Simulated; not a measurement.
## Atom list for Liquid MgCl2 from DFT dynamics (102 atoms)

The starting structure: 102 atoms (34 Mg, 68 Cl) packed at random in a cube at 1.64 g/cm³ and pushed apart as soft spheres, cations and anions kept from their own kind; a start for melting by ab initio MD, not an equilibrated structure. The density is the measured one of the melt at 1100 K (1.6438 g/cm³).

This is the last frame of 4480 fs of DFT dynamics near 1080 K. Method: Kohn-Sham DFT, PBE+D3(BJ), PAW (set soft_2), plane waves; cutoff 420 eV, Γ point, fermi-dirac smearing of 0.095 eV; density 1.64 g/cm³.

Cell vectors (Å):

```
14.843 0.000 0.000
0.000 14.843 0.000
0.000 0.000 14.843
```

Positions in Å, forces in eV/Å, q the intrinsic-atomic-orbital charge in e:

```tsv
atom	x	y	z	q	fx	fy	fz
Mg1	1.566	7.611	8.971	1.53	-0.318	-0.134	0.597
Mg2	2.834	2.363	1.626	1.52	-0.486	-0.184	-0.350
Mg3	0.983	8.837	5.054	1.52	1.325	-0.265	-0.765
Mg4	1.504	7.104	13.657	1.49	0.344	0.720	-0.527
Mg5	4.818	4.068	14.670	1.52	0.372	-0.067	-1.028
Mg6	7.588	12.444	12.713	1.51	0.366	-0.716	-1.058
Mg7	8.894	12.104	8.128	1.54	0.680	0.364	1.231
Mg8	9.932	4.394	2.656	1.54	-0.664	-1.097	0.720
Mg9	4.120	0.790	4.530	1.51	0.885	-0.442	1.291
Mg10	8.386	5.174	7.853	1.53	-0.570	1.057	0.849
Mg11	7.514	7.321	4.665	1.53	0.196	0.661	-0.400
Mg12	4.823	8.091	6.926	1.53	-0.152	0.467	-0.430
Mg13	1.547	13.419	8.332	1.53	-1.391	0.897	-0.422
Mg14	11.340	0.242	12.786	1.51	0.708	-0.407	-0.791
Mg15	12.904	8.942	7.789	1.54	-1.952	0.376	-0.714
Mg16	4.728	3.067	8.410	1.54	0.276	-0.387	-1.252
Mg17	10.023	1.385	9.562	1.52	-0.012	-0.404	-0.515
Mg18	8.432	1.815	4.545	1.52	0.364	1.054	-0.660
Mg19	1.156	6.949	2.117	1.49	-0.645	-0.039	-1.019
Mg20	6.064	12.450	6.031	1.52	-0.007	-0.494	-0.194
Mg21	12.898	0.038	9.563	1.51	1.353	0.374	0.044
Mg22	14.223	14.393	1.231	1.55	-0.508	0.416	-0.377
Mg23	9.993	13.807	1.326	1.53	-0.222	0.313	-0.877
Mg24	7.096	10.621	1.045	1.50	0.332	-0.780	-0.503
Mg25	12.929	6.573	10.564	1.57	2.099	-0.451	3.038
Mg26	4.814	9.364	13.106	1.53	0.305	-0.024	-0.150
Mg27	13.191	9.772	0.514	1.53	1.147	-0.108	-0.124
Mg28	9.643	4.466	13.438	1.57	-0.719	-0.574	-1.521
Mg29	5.691	5.880	11.058	1.51	0.574	0.598	-0.120
Mg30	5.247	13.452	10.173	1.54	-0.925	-0.811	-0.860
Mg31	14.538	1.390	5.304	1.51	-0.605	-0.687	0.117
Mg32	0.806	3.895	7.575	1.54	-0.527	-1.404	-0.213
Mg33	11.600	14.322	4.515	1.52	-0.150	0.529	-0.043
Mg34	2.085	12.853	4.771	1.50	-0.544	-0.025	0.274
Cl35	9.370	6.142	4.126	-0.77	0.670	-0.849	-0.708
Cl36	3.297	14.187	6.472	-0.74	-0.056	-0.290	-0.355
Cl37	11.901	6.883	8.835	-0.77	-2.186	0.847	-3.175
Cl38	7.828	12.926	1.587	-0.76	-0.509	-0.499	-0.204
Cl39	9.818	13.237	13.571	-0.74	-0.200	0.261	0.337
Cl40	4.346	7.720	9.083	-0.75	0.010	-1.008	1.194
Cl41	10.419	3.058	4.907	-0.75	-0.505	0.356	-0.614
Cl42	4.806	12.865	4.009	-0.75	0.179	-0.035	0.387
Cl43	8.390	11.583	10.434	-0.80	0.808	0.061	-0.189
Cl44	2.001	10.694	3.928	-0.76	-0.016	-0.554	-0.120
Cl45	4.078	1.799	14.481	-0.77	-0.175	0.897	-0.772
Cl46	2.067	1.797	4.777	-0.77	-0.249	0.831	-0.236
Cl47	8.203	6.090	10.387	-0.77	-1.033	-0.477	-0.234
Cl48	13.736	8.641	5.641	-0.75	-1.388	-0.091	0.457
Cl49	1.809	6.403	4.155	-0.77	0.088	0.827	1.321
Cl50	4.716	10.572	0.288	-0.75	0.895	0.317	0.490
Cl51	9.140	14.582	4.201	-0.76	0.804	-0.968	-0.256
Cl52	5.242	6.862	5.000	-0.72	0.130	0.286	-0.214
Cl53	8.433	11.836	5.928	-0.77	-0.591	-0.337	-1.132
Cl54	11.013	10.652	7.748	-0.80	0.469	-0.318	0.093
Cl55	6.379	1.775	5.561	-0.77	-1.090	-0.161	0.034
Cl56	4.739	3.776	10.463	-0.76	0.130	0.760	2.043
Cl57	5.906	7.174	13.129	-0.75	0.374	0.014	-0.384
Cl58	14.022	12.081	1.018	-0.78	0.339	-0.305	-0.659
Cl59	7.306	3.716	14.295	-0.77	-0.176	0.619	-0.958
Cl60	7.950	8.571	2.510	-0.77	-0.734	0.800	0.045
Cl61	3.178	12.390	9.423	-0.76	0.765	-0.328	0.730
Cl62	14.053	8.509	2.470	-0.77	0.456	0.095	-0.452
Cl63	2.338	8.814	7.055	-0.74	-0.486	-0.083	-0.419
Cl64	9.141	14.747	7.828	-0.78	0.328	-0.013	0.470
Cl65	6.552	12.945	8.264	-0.75	-0.373	0.219	-0.094
Cl66	0.426	6.401	11.224	-0.74	0.073	-0.160	-0.063
Cl67	4.893	0.784	8.767	-0.79	-0.200	0.399	0.054
Cl68	0.490	1.059	8.091	-0.77	0.531	0.616	-0.390
Cl69	8.107	10.097	13.598	-0.74	-0.689	0.827	1.129
Cl70	14.801	5.930	7.967	-0.76	0.440	0.973	0.402
Cl71	12.799	1.391	3.477	-0.76	0.030	-0.658	0.019
Cl72	4.364	0.698	2.344	-0.75	0.080	0.002	-0.096
Cl73	6.541	14.536	11.556	-0.76	1.024	0.317	1.497
Cl74	11.462	12.704	2.626	-0.74	0.250	0.032	1.030
Cl75	10.002	2.078	11.934	-0.74	-0.366	0.242	0.337
Cl76	13.648	0.678	12.078	-0.79	-0.764	-0.066	0.151
Cl77	5.991	4.987	7.594	-0.77	0.859	-0.250	-0.106
Cl78	3.084	8.924	11.663	-0.80	-0.768	-0.324	0.370
Cl79	14.759	5.070	1.360	-0.80	0.688	0.687	-0.440
Cl80	11.347	5.537	11.935	-0.78	-0.267	-0.335	0.537
Cl81	0.455	14.201	3.235	-0.77	0.985	-0.784	1.766
Cl82	0.242	12.546	6.509	-0.78	0.755	-0.069	-0.554
Cl83	3.264	5.452	13.063	-0.77	-0.205	-0.530	0.368
Cl84	10.278	5.246	0.532	-0.75	0.778	0.599	0.958
Cl85	9.445	3.232	8.108	-0.77	-0.261	-0.085	-0.029
Cl86	12.471	0.111	6.636	-0.75	0.185	-0.335	-0.708
Cl87	14.405	9.072	9.347	-0.76	1.422	0.357	1.203
Cl88	5.683	11.172	11.756	-0.76	-0.700	0.613	-0.045
Cl89	5.054	10.448	6.949	-0.78	0.287	-0.274	-0.453
Cl90	4.030	4.521	1.920	-0.75	-0.411	-0.285	0.391
Cl91	8.705	7.327	6.839	-0.76	-0.619	0.160	0.268
Cl92	12.221	2.230	9.184	-0.76	0.046	0.034	0.184
Cl93	14.096	3.565	5.889	-0.75	-0.127	0.195	-0.140
Cl94	14.436	13.179	9.733	-0.77	0.541	-0.604	0.002
Cl95	11.161	13.736	10.460	-0.75	-0.957	0.453	0.402
Cl96	14.691	8.943	13.346	-0.76	0.033	-0.385	0.871
Cl97	2.953	8.005	0.719	-0.74	-1.339	-0.838	-0.081
Cl98	0.518	1.620	1.049	-0.75	0.498	0.345	-0.405
Cl99	8.283	2.454	2.051	-0.77	0.660	0.300	1.239
Cl100	2.987	4.373	7.418	-0.76	0.244	-0.151	-0.133
Cl101	11.153	9.525	14.627	-0.81	-0.329	-0.009	0.054
Cl102	11.727	0.611	0.255	-0.74	-0.017	-0.207	0.740
```

Only the Γ point is sampled, in a cell whose shortest periodic width is 15 Å.

The r.m.s. force component is 0.691 eV/Å; the longest force, 3.95 eV/Å, acts on Cl37.

Cost of the run (SCF and DOS, PBE+D3(BJ), MgCl2, 102 atoms, k-mesh 1×1×1, cutoff 420 eV): 2.7 s of wall time on 1 × NVIDIA GB200 with 32 threads of Arm Neoverse V2, shared host.

[Logs are printed without paths, hosts, clocks, repeated set-up lines and the standing remarks that a program may print on its own settings, such as how far it seeks lower states.]

[Hosts, paths, dates, database ids (printed as entryN), source tags and the programs' standing remarks are cut or masked in the printed files.]
